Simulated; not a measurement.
## CaHfSe3 (model cell, started as cubic perovskite with Hf in the octahedra): following an unstable mode

Aim: this structure of CaHfSe3 (model cell, started as cubic perovskite with Hf in the octahedra) is to be tested for unstable modes, and one is followed downhill.

Program: an electronic-structure code. Level of theory: DFT LDA, scalar-relativistic, plane waves, PAW; PAW set soft_1. Results are calculated unless marked as measured.

The structure was built from a prototype and need not be the compound's stable phase.

## Step 1: The starting structure

The structure is cubic, space group Pm-3m (No. 221). Conventional cell: a = 5.075 Å, b = 5.075 Å, c = 5.075 Å, α = 90.00°, β = 90.00°, γ = 90.00°. Nearest to Ca lie 12 Se at 3.59 Å. Nearest to Hf lie 6 Se at 2.54 Å. Nearest to Se lie 2 Hf at 2.54 Å and 4 Ca at 3.59 Å. Farther neighbours and most contacts between anions are not listed.

## Step 2: The dispersion

The cell comes from relaxations at this level that are not shown. Stability and thermal properties need the whole zone. Linear response on a 2×2×2 q mesh gives force constants as far as a supercell of that size would.

File input.yaml:

```yaml
crystal:
  lattice:
    - [5.0745860677, 0.0, 0.0]
    - [0.0, 5.0745860677, 0.0]
    - [0.0, 0.0, 5.0745860677]
  atoms:
    - { symbol: Ca, position: [0.0, 0.0, 0.0] }
    - { symbol: Hf, position: [0.5, 0.5, 0.5] }
    - { symbol: Se, position: [0.5, 0.5, 0.0] }
    - { symbol: Se, position: [0.5, 0.0, 0.5] }
    - { symbol: Se, position: [0.0, 0.5, 0.5] }
kpoints:
  mp_grid: { grid: [8, 8, 8] }
hamiltonian:
  xc: lda
  pseudopotentials: { kind: paw, paw: { folder: soft_1 }, xc_functional: pbe }
scf:
  occupations: { method: methfessel_paxton, width: 0.2 }
output:
  eigenvalues: true
phonons:
  method: dfpt
  qmesh: [2, 2, 2]
  temperatures: { t_max: 1000, t_step: 50 }
  qpath:
    path:
      - [[0.0, 0.0, 0.0], [0.0, 0.5, 0.0], [0.5, 0.5, 0.0], [0.0, 0.0, 0.0], [0.5, 0.5, 0.5], [0.0, 0.5, 0.0]]
      - [[0.5, 0.5, 0.5], [0.5, 0.5, 0.0]]
    npoints: 10
```

Launch:

```sh
> dft run input.yaml --threads 4 --pin off --max-ram 16384MiB --backend cpu --events-out ev --progress --plain --runs-dir out
```

Numbers of over 12 decimals in the logs are rounded to 6 here.

Output:

```text
Engine: dft, aarch64-unknown-linux-gnu
Pseudopotentials: kind: paw
Pseudopotential: Ca, paw, valence charge 10, recommended cutoff 420 eV (normal), soft_1/Ca.paw
Pseudopotential: Hf, paw, valence charge 26, recommended cutoff 420 eV (normal), soft_1/Hf.paw
Pseudopotential: Se, paw, valence charge 16, recommended cutoff 420 eV (normal), soft_1/Se.paw
Functional definition: SPW92
  exchange = slater_x
  correlation = pw_c
Crystal: 5 atoms, lattice volume = 130.678 Å³
Basis set: ecut = 420 eV, 2517 PW (Γ), exchange–correlation on 72×72×72 points (8 copies of the dense FFT grid, shifted against one another)
Bands: 51, of which v1, the nominal top of the filled ones, is band 42 counted from 1 (41 counted from 0)
Symmetry: 48 space group operations
k-points: 35 of 512
Non-local potential: Ca, projectors of the file, l = 0: 3, l = 1: 2, l = 2: 2
Non-local potential: Hf, projectors of the file, l = 0: 3, l = 1: 2, l = 2: 2, l = 3: 3
Non-local potential: Se, projectors of the file, l = 0: 2, l = 1: 2, l = 2: 3, l = 3: 1
PAW form: soft (Blöchl's): semilocal exchange-correlation on the pseudo side does not see the compensation charge
PAW frozen core: Ca, regenerated for the run's functional, and the local potential with it (the file was generated under x = pbe(κ = 0.804, μ = 0.219515), c = pbe(β = 0.066725))
PAW frozen core: Hf, regenerated for the run's functional, and the local potential with it (the file was generated under x = pbe(κ = 0.804, μ = 0.219515), c = pbe(β = 0.066725))
PAW frozen core: Se, regenerated for the run's functional, and the local potential with it (the file was generated under x = pbe(κ = 0.804, μ = 0.219515), c = pbe(β = 0.066725))
PAW one-centre angular grid: Ca, 110 points (default); XC on 64 Gauss nodes
PAW one-centre angular grid: Hf, 590 points (default); XC on 64 Gauss nodes
PAW one-centre angular grid: Se, 590 points (default); XC on 64 Gauss nodes
Initial density: superposition of atomic densities (chi_scale 0.1, normalization cell, long waves kept (reshape's long-wave potential 0.00 eV rms))
Initial wavefunctions: pseudopotential atomic-orbital guess
Functional: x = slater, c = lda
SCF iter   1: F=—  HF=-33412.011241 eV  |F-HF|=—  |Δ(HF+E_count)|=         —  Δρ=1.02e-1  dr2=3.14e1  ethr=3.10e-3  ⟨swp⟩=8.0  Hψ=6928  notcnv=0
preconditioner: auto → Kerker (q_TF=auto, 2.535 Å⁻¹)  [metal: Δε(μ)=0.058 eV  Ē_g=12.027 eV  σ=0.200 eV  W_gap=0.24  n_scr=32 (ndim 8)  ℏωp=20.0 eV  f_vac=0.002  D(μ)=1.61/eV (n_scr^D=6)]
SCF iter   2: F=—  HF=-33407.626537 eV  |F-HF|=—  |Δ(HF+E_count)|=    4.38e0  S|Δr|=    0.00e0  Δρ=4.62e-2  dr2=6.76e0  ethr=3.10e-3  ⟨swp⟩=3.1  Hψ=3982  notcnv=0  defer=62
SCF iter   3: F=—  HF=-33406.385014 eV  |F-HF|=—  |Δ(HF+E_count)|=    1.24e0  S|Δr|=    0.00e0  Δρ=1.76e-2  dr2=9.78e-1  ethr=3.10e-3  ⟨swp⟩=3.1  Hψ=2858  notcnv=0  defer=61
SCF iter   4: F=—  HF=-33406.049188 eV  |F-HF|=—  |Δ(HF+E_count)|=   3.36e-1  S|Δr|=    0.00e0  Δρ=8.72e-3  dr2=2.07e-1  ethr=1.16e-3  ⟨swp⟩=2.2  Hψ=3787  notcnv=0  defer=88
SCF iter   5: F=—  HF=-33406.034300 eV  |F-HF|=—  |Δ(HF+E_count)|=   1.49e-2  S|Δr|=    0.00e0  Δρ=3.04e-3  dr2=1.91e-2  ethr=2.46e-4  ⟨swp⟩=2.3  Hψ=3496  notcnv=0  defer=90
SCF iter   6: F=—  HF=-33406.028690 eV  |F-HF|=—  |Δ(HF+E_count)|=   5.61e-3  S|Δr|=    0.00e0  Δρ=1.06e-3  dr2=2.62e-3  ethr=2.27e-5  ⟨swp⟩=2.4  Hψ=3155  notcnv=0  defer=87
SCF iter   7: F=—  HF=-33406.028222 eV  |F-HF|=—  |Δ(HF+E_count)|=   4.68e-4  S|Δr|=    0.00e0  Δρ=4.98e-4  dr2=8.33e-4  ethr=3.12e-6  ⟨swp⟩=2.0  Hψ=3120  notcnv=0  defer=87
SCF iter   8: F=—  HF=-33406.028061 eV  |F-HF|=—  |Δ(HF+E_count)|=   1.61e-4  S|Δr|=    0.00e0  Δρ=1.34e-4  dr2=4.34e-5  ethr=9.92e-7  ⟨swp⟩=2.0  Hψ=3126  notcnv=0  defer=87
SCF iter   9: F=—  HF=-33406.028063 eV  |F-HF|=—  |Δ(HF+E_count)|=   2.03e-6  S|Δr|=    0.00e0  Δρ=4.25e-5  dr2=5.50e-6  ethr=5.16e-8  ⟨swp⟩=2.1  Hψ=2521  notcnv=0  defer=87
SCF iter  10: F=—  HF=-33406.028060 eV  |F-HF|=—  |Δ(HF+E_count)|=   2.73e-6  S|Δr|=    0.00e0  Δρ=1.28e-5  dr2=2.61e-7  ethr=6.55e-9  ⟨swp⟩=2.0  Hψ=2890  notcnv=0  defer=94
[...]
SCF iter  14: F=—  HF=-33406.028060 eV  |F-HF|=—  |Δ(HF+E_count)|=  5.82e-11  S|Δr|=    0.00e0  Δρ=2.74e-7  dr2=1.11e-10  ethr=1.00e-12  ⟨swp⟩=2.0  Hψ=3162  notcnv=0  defer=94
SCF iter  15: F=—  HF=-33406.028060 eV  |F-HF|=—  |Δ(HF+E_count)|=  1.46e-10  S|Δr|=    0.00e0  Δρ=1.03e-7  dr2=2.00e-11  ethr=1.00e-12  ⟨swp⟩=2.2  Hψ=2315  notcnv=0  defer=94
SCF iter  16: F=-33406.028060 eV  HF=-33406.028060 eV  |F-HF|=1.46e-11  |Δ(HF+E_count)|=    0.00e0  S|Δr|=    0.00e0  Δρ=3.35e-8  dr2=2.07e-12  ethr=1.00e-12  ⟨swp⟩=12.5  Hψ=10704  notcnv=0
SCF 1 converged in 16 iterations: F = -33406.028060 eV  dr2 = 2.07e-12
  greatest PAW one-centre occupation: 1.000 electrons in one spin orbital (limit 2), on the Se atom at site 3 (counted from 0), in its partial waves of l = 2
Initial density: read from a saved state, or passed on in memory by an earlier SCF of this step, an earlier step, the calling program or the single point that the run made first
iter 1 solved again at ethr=1.35e-6 eV; its pass at ethr=3.10e-3 eV (dr2=1.14e-3 eV) is discarded
SCF iter   1: F=—  HF=-33406.028062 eV  |F-HF|=—  |Δ(HF+E_count)|=         —  Δρ=1.36e-6  dr2=1.80e-9  ethr=1.35e-6  ⟨swp⟩=3.0  Hψ=11972  notcnv=0
eigensolver tolerance schedule: the retry pair's looser diagonalisation over-reported the residual by 630543.48 of it (diagonalisation noise at an unbounded share of the residual, at the tolerance the schedule requests for it); recorded, not acted on — ethr = c·dr2/N_el stays at c = 1.0e-1
preconditioner: auto → Kerker (q_TF=auto, 2.535 Å⁻¹)  [metal: Δε(μ)=0.006 eV  Ē_g=10.542 eV  σ=0.200 eV  W_gap=0.03  n_scr=32 (ndim 8)  ℏωp=20.0 eV  f_vac=0.048  D(μ)=0.53/eV (n_scr^D=0)]
SCF iter   2: F=—  HF=-33406.028060 eV  |F-HF|=—  |Δ(HF+E_count)|=   1.47e-6  S|Δr|=    0.00e0  Δρ=8.79e-7  dr2=1.04e-9  ethr=2.14e-12  ⟨swp⟩=5.2  Hψ=6564  notcnv=0
SCF iter   3: F=—  HF=-33406.028060 eV  |F-HF|=—  |Δ(HF+E_count)|=  6.62e-10  S|Δr|=    0.00e0  Δρ=4.85e-7  dr2=2.68e-10  ethr=1.24e-12  ⟨swp⟩=2.7  Hψ=3622  notcnv=0
SCF iter   4: F=—  HF=-33406.028060 eV  |F-HF|=—  |Δ(HF+E_count)|=  1.09e-10  S|Δr|=    0.00e0  Δρ=3.13e-7  dr2=9.41e-11  ethr=1.00e-12  ⟨swp⟩=1.0  Hψ=1785  notcnv=0
SCF iter   5: F=—  HF=-33406.028060 eV  |F-HF|=—  |Δ(HF+E_count)|=  7.28e-12  S|Δr|=    0.00e0  Δρ=2.32e-7  dr2=5.13e-11  ethr=1.00e-12  ⟨swp⟩=1.0  Hψ=1785  notcnv=0
SCF iter   6: F=-33406.028060 eV  HF=-33406.028060 eV  |F-HF|=7.28e-12  |Δ(HF+E_count)|=  3.64e-11  S|Δr|=    0.00e0  Δρ=1.03e-7  dr2=9.38e-12  ethr=1.00e-12  ⟨swp⟩=3.0  Hψ=6174  notcnv=0
SCF 2 converged in 6 iterations: F = -33406.028060 eV  dr2 = 9.38e-12
  greatest PAW one-centre occupation: 1.000 electrons in one spin orbital (limit 2), on the Se atom at site 2 (counted from 0), in its partial waves of l = 2
phonons: the bands overlap, so this run is a metal and interpolates without the dipole-dipole term. If the crystal is really an insulator or semiconductor, its LO-TO splitting is missing
NSCF: frozen V_eff on 35 k-points
NSCF: frozen V_eff on 125 k-points
DFPT response loops at q = (0, 0, 0) (fractional): preconditioner auto → Kerker (q_TF=auto, 2.535 Å⁻¹) (partly filled bands, converged f_vac=0.048); β = 1.00, the filter's whole step (`scf.mixing.beta` (0.50) is not read by the response loops under this deck's `scf.mixing.preconditioner`; to damp them name `kerker` or `kerker_dos`, under which they read `scf.mixing.beta`, and type it under 1.00, their step now; both keys bind the ground state too); Broyden in place of MSR1
NSCF: frozen V_eff on 250 k-points
DFPT response loops at q = (0, 0, -0.5) (fractional): mixed as the last ones told, above
NSCF: frozen V_eff on 250 k-points
DFPT response loops at q = (0, -0.5, -0.5) (fractional): mixed as the last ones told, above
NSCF: frozen V_eff on 250 k-points
DFPT response loops at q = (-0.5, -0.5, -0.5) (fractional): mixed as the last ones told, above
SCF converged after 16 iterations
Stability not checked: this state was not tested for a lower state beside it, because cold or Methfessel-Paxton smearing, or corrected tetrahedra, fill the levels in a way that the test cannot read (fill_not_monotonic; see scf.lower_state_search)
Free energy (F): -33406.028060 eV
Harris-Foulkes:  -33406.028060 eV  (|F-HF|=1.46e-11)
Internal energy: -33406.029819 eV  (E = F + TS)
E sigma→0 (E₀):  -33406.028500 eV
Entropy (-TS):   0.001758 eV (0.352 meV/atom)
Fermi energy:    9.017455 eV
Step filling:    the computed levels leave a gap of 0.0188 eV = 0.1 smearing widths at the electron count; against every level under it full and every level over it empty, smearing changes F+E_penalty+E_count by -0.152 meV and its σ→0 estimate by -0.592 meV
--- Per-component energies (eV) ---
  E_band       = -1506.379293
  E_kinetic    = 997.791970
  E_local      = -18304.875602  (includes V_loc(G=0)·N_el)
  E_nonlocal   = -885.145161
  E_hartree    = 9048.099910
  E_xc         = -646.395682
  E_vxc        = -686.538088  (∫ρ·V_xc dr)
  E_paw        = -14415.160970  (= ΣΔE_a)
  E_vpaw       = -723.811237  (= ΣTr[D̂ρ^β])
  E_aug_tail   = -0.001041  (compensation charges beyond the density's cutoff)
  E_ewald      = -9209.735576
  E_core_change = 9.392334  (= ΣΔE_core)
  E_smearing   = 0.001758  (= −TS)
  E_closure    = 0.000000  (closes the sum)
  Σ components = -33406.028060   (vs F -33406.028060, Δ=0.00e0)
--- Band table (eV; the first three rows and the last of 35) ---
  k-point 0: bands = [... 38 lower, 7.5877, 8.4281, 8.4281, 8.4281, 9.0198, 9.0198, 9.0198, 9.7706, ... 5 higher]
  k-point 1: bands = [... 38 lower, 7.4363, 7.7779, 8.2565, 8.2565, 9.0472, 9.6103, 9.6103, 10.0781, ... 5 higher]
  k-point 2: bands = [... 38 lower, 6.7520, 7.1330, 8.1593, 8.1593, 9.1178, 10.5576, 10.5576, 10.7667, ... 5 higher]
  k-point 34: bands = [... 38 lower, 4.8669, 9.0386, 9.0386, 9.0386, 10.0206, 11.2859, 11.2859, 11.2859, ... 5 higher]
--- Phonons (Γ-DFPT): 4 representative perturbations + reference (Σ response iterations 13) ---
  ASR residual: 4.025e-5 → 0.000e0 eV/Å²; symmetrization residual: 5.031e-6 eV/Å²
  ASR residual per site (eV/Å²): 1.18e-8 1.10e-5 4.02e-5 4.02e-5 4.02e-5
  Γ frequencies (cm⁻¹): -118.68 -118.68 -118.68 -77.97 -77.97 -77.97 -45.48 -45.48 -45.48 0.00 0.00 0.00 250.37 250.37 250.37
--- Phonons (arbitrary-q DFPT): 4 irreducible q on the 2×2×2 mesh ---
  q = [0.0000, 0.0000, 0.0000] (star 1, of the zone-centre solve; hermiticity 6.83e-7, symmetrization 1.61e-11): -118.68 -118.68 -118.68 -77.97 -77.97 -77.97 -45.48 -45.48 -45.48 0.00 0.00 0.00 250.37 250.37 250.37
  q = [0.0000, 0.0000, -0.5000] (star 3, 9 solved perturbations in 975 linear systems a pass and spin channel, the states on 125 of 512 k-point pairs; hermiticity 5.87e-7, symmetrization 3.47e-12): -107.91 -107.91 -63.96 -63.96 -48.62 -22.99 -22.99 16.10 60.98 60.98 74.22 153.99 252.66 252.66 278.29
  q = [0.0000, -0.5000, -0.5000] (star 3, 9 solved perturbations in 975 linear systems a pass and spin channel, the states on 125 of 512 k-point pairs; hermiticity 7.61e-7, symmetrization 1.20e-12): -109.62 -109.62 -106.86 -85.92 -16.47 43.31 43.31 64.26 64.26 105.41 158.77 158.77 205.81 255.91 290.68
  q = [-0.5000, -0.5000, -0.5000] (star 1, 4 solved perturbations in 350 linear systems a pass and spin channel, the states on 125 of 512 k-point pairs; hermiticity 3.64e-7, symmetrization 1.51e-11): -112.03 -112.03 -112.03 -110.67 -110.67 -110.67 105.11 105.11 105.11 155.36 155.36 155.36 175.08 175.08 301.82
  sum rule: each row above includes the acoustic sum rule's correction from the zone centre's row sums; it moved no ω² by more than (0.37 cm⁻¹)²
  mesh force constants: q→R imaginary residual 3.49e-18; ASR residual 4.025e-5 → 0.000e0 eV/Å²; symmetrization residual 1.066e-14 eV/Å²
  interpolated dispersion: 62 rows × 15 modes
  density of states and harmonic sums: on the 12×12×12 q-mesh, interpolated from the force constants of a 2×2×2 supercell (no non-analytic term)
  largest difference from the sums on the solved wave vectors: F 1.17e-1 eV, S 1.69e-4 and C_V 5.27e-5 eV/K
  zero-point energy: 0.078289 eV/cell   skipped modes (ω ≤ 0): 531, of them read as no rigid motion or as one in doubt: 528 (6.137e0 modes/cell left out, lowest -118.68 cm⁻¹)   left out of the sums: 4.09e-1 of the cell's modes: C_V's classical limit lies that fraction below 3 k_B per atom; for a crystal, a wire or a layer, F and S can be off by more, and a phonons.interpolated_qmesh denser along its periods is the remedy for the sampling
```

Elapsed: 9.2 min, on 4 threads of Arm Neoverse V2, shared host; peak memory 2.2 GiB; 36 min of CPU time.

Numbers from this step:

| Property | Result |
| --- | --- |
| volume per atom | 26.14 Å³ |
| gap on the k-mesh | 0 eV |
| sum-rule residual before enforcement | 4.02e-5 eV/Å² |
| lowest frequency on the path | -118.7 cm⁻¹ |
| point group | m-3m |
| highest frequency on the path or at a solved wavevector | 301.8 cm⁻¹ |
| highest optical mode at the zone centre (no LO-TO term) | 250.4 cm⁻¹ |
| lowest optical zone-centre mode | -118.7 cm⁻¹ |
| lowest mode on the q mesh (acoustic modes at Γ apart) | -118.7 cm⁻¹ |

Frequencies (cm⁻¹) solved at each irreducible wavevector; negative means imaginary. Frequencies by wavevector, by row:

| q in reciprocal lattice units | star | mode 1 | mode 2 | mode 3 | mode 4 | mode 13 | mode 14 | mode 15 |
| --- | --- | --- | --- | --- | --- | --- | --- | --- |
| 0 0 0 | 1 | -118.7 | -118.7 | -118.7 | -78 | 250.4 | 250.4 | 250.4 |
| 0 0 -0.5 | 3 | -107.9 | -107.9 | -64 | -64 | 252.7 | 252.7 | 278.3 |
| 0 -0.5 -0.5 | 3 | -109.6 | -109.6 | -106.9 | -85.9 | 205.8 | 255.9 | 290.7 |
| -0.5 -0.5 -0.5 | 1 | -112 | -112 | -112 | -110.7 | 175.1 | 175.1 | 301.8 |

Interpolated from a 2×2×2 q mesh. The phonon branches at the labelled points (cm⁻¹):

| point | branch 1 | branch 2 | branch 3 | branch 4 | branch 12 | branch 13 | branch 14 | branch 15 |
| --- | --- | --- | --- | --- | --- | --- | --- | --- |
| Γ | -119 | -119 | -119 | -78 | 0 | 250 | 250 | 250 |
| halfway | -114 | -114 | -82 | -68 | 106 | 252 | 252 | 263 |
| X | -108 | -108 | -64 | -64 | 154 | 253 | 253 | 278 |
| halfway | -109 | -98 | -90 | -86 | 156 | 230 | 254 | 286 |
| M | -110 | -110 | -107 | -86 | 159 | 206 | 256 | 291 |
| halfway | -107 | -104 | -94 | -81 | 110 | 239 | 253 | 276 |
| Γ | -119 | -119 | -119 | -78 | 0 | 250 | 250 | 250 |
| halfway | -104 | -104 | -94 | -85 | 115 | 235 | 235 | 289 |
| R | -112 | -112 | -112 | -111 | 155 | 175 | 175 | 302 |
| halfway | -106 | -105 | -98 | -92 | 156 | 219 | 230 | 296 |
| X | -108 | -108 | -64 | -64 | 154 | 253 | 253 | 278 |
| jump to R | -112 | -112 | -112 | -111 | 155 | 175 | 175 | 302 |
| halfway | -111 | -111 | -109 | -100 | 157 | 191 | 220 | 300 |
| M | -110 | -110 | -107 | -86 | 159 | 206 | 256 | 291 |

Symmetry leaves 4 wavevectors to solve. The lowest mode among them, the acoustic zeros apart, lies at Γ and is imaginary, 118.7i cm⁻¹, so the energy falls along it.

## Step 3: The mode frozen in, largest atomic shift 0 Å

The mode followed lies at q = (-0.5, -0.5, -0.5) with frequency 112.0i cm⁻¹ and is 3-fold degenerate, one of the unstable modes though not the softest. At small amplitude the distorted cell has space group no. 166 by a symmetry search on the positions. The undistorted cell that holds it gives the zero of energy on the same k mesh.

System of this step: CaHfSe3 (model cell, started as cubic perovskite with Hf in the octahedra). The structure is cubic, space group Pm-3m (No. 221). The conventional cell has a = 5.075 Å, b = 5.075 Å, c = 5.075 Å, α = 90.00°, β = 90.00°, γ = 90.00°. Nearest to Ca lie 12 Se at 3.59 Å. Nearest to Hf lie 6 Se at 2.54 Å. Nearest to Se lie 2 Hf at 2.54 Å and 4 Ca at 3.59 Å. Farther neighbours and most contacts between anions are not listed.

input.yaml, the sections that differ from step 2:

```yaml
crystal:
  lattice:
    - [5.0745860677, 5.0745860677, 0.0]
    - [5.0745860677, 0.0, 5.0745860677]
    - [5.0745860677, 0.0, -5.0745860677]
  atoms:
    - { symbol: Ca, position: [0.0, 0.5, 0.5] }
    - { symbol: Ca, position: [0.0, 0.0, 0.0] }
    - { symbol: Hf, position: [0.5, 0.25, 0.75] }
    - { symbol: Hf, position: [0.5, 0.75, 0.25] }
    - { symbol: Se, position: [0.5, 0.0, 1.0] }
    - { symbol: Se, position: [0.5, 0.5, 0.5] }
    - { symbol: Se, position: [0.0, 0.0, 0.5] }
    - { symbol: Se, position: [0.0, 0.5, 0.0] }
    - { symbol: Se, position: [0.5, 0.5, 0.0] }
    - { symbol: Se, position: [0.5, 0.0, 0.5] }
output:
  forces: true
  stress: true
  eigenvalues: true
# kpoints, hamiltonian, scf: as in step 2
# phonons: removed
```

Output:

```text
[...]
Crystal: 10 atoms, lattice volume = 261.356 Å³
Basis set: ecut = 420 eV, 5029 PW (Γ)
Bands: 101, of which v1, the nominal top of the filled ones, is band 84 counted from 1 (83 counted from 0)
Symmetry: 96 space group operations
[...]
k-points: 29 of 512
[...]
k-point 0: bands = [... 80 lower, 8.4288, 9.0161, 9.0161, 9.0161, 9.0408, 9.0408, 9.0408, 9.7712, ... 13 higher]
  k-point 1: bands = [... 80 lower, 8.2509, 8.8561, 8.8561, 8.9669, 9.2668, 9.3427, 9.3427, 10.0188, ... 13 higher]
  k-point 2: bands = [... 80 lower, 7.9740, 8.4593, 8.4593, 8.7685, 9.5861, 9.8297, 9.8297, 10.4712, ... 13 higher]
  k-point 28: bands = [... 80 lower, 7.1163, 7.1163, 8.0580, 8.0580, 10.5994, 10.5994, 11.1050, 11.1050, ... 13 higher]
[key lines of the parts left out:]
SCF converged after 11 iterations
Free energy (F): -66812.054194 eV
Fermi energy:    9.035115 eV
P = ⅓ Tr σ = 0.0213 GPa (0.213 kbar)
```

Elapsed: 13 s, on 4 threads; peak memory 1.1 GiB.

This step gave:

- pressure: 0.02132 GPa
- gap on the k-mesh: 0.02466 eV
- energy from the undistorted cell: 0 meV/atom

The run ends at a pressure of 0.02 GPa.

(Continued in part 2 of 3.)

[Logs are printed without paths, hosts, clocks, repeated set-up lines and the standing remarks that a program may print on its own settings, such as how far it seeks lower states.]

[Hosts, paths, dates, database ids (printed as entryN), source tags and the programs' standing remarks are cut or masked in the printed files.]
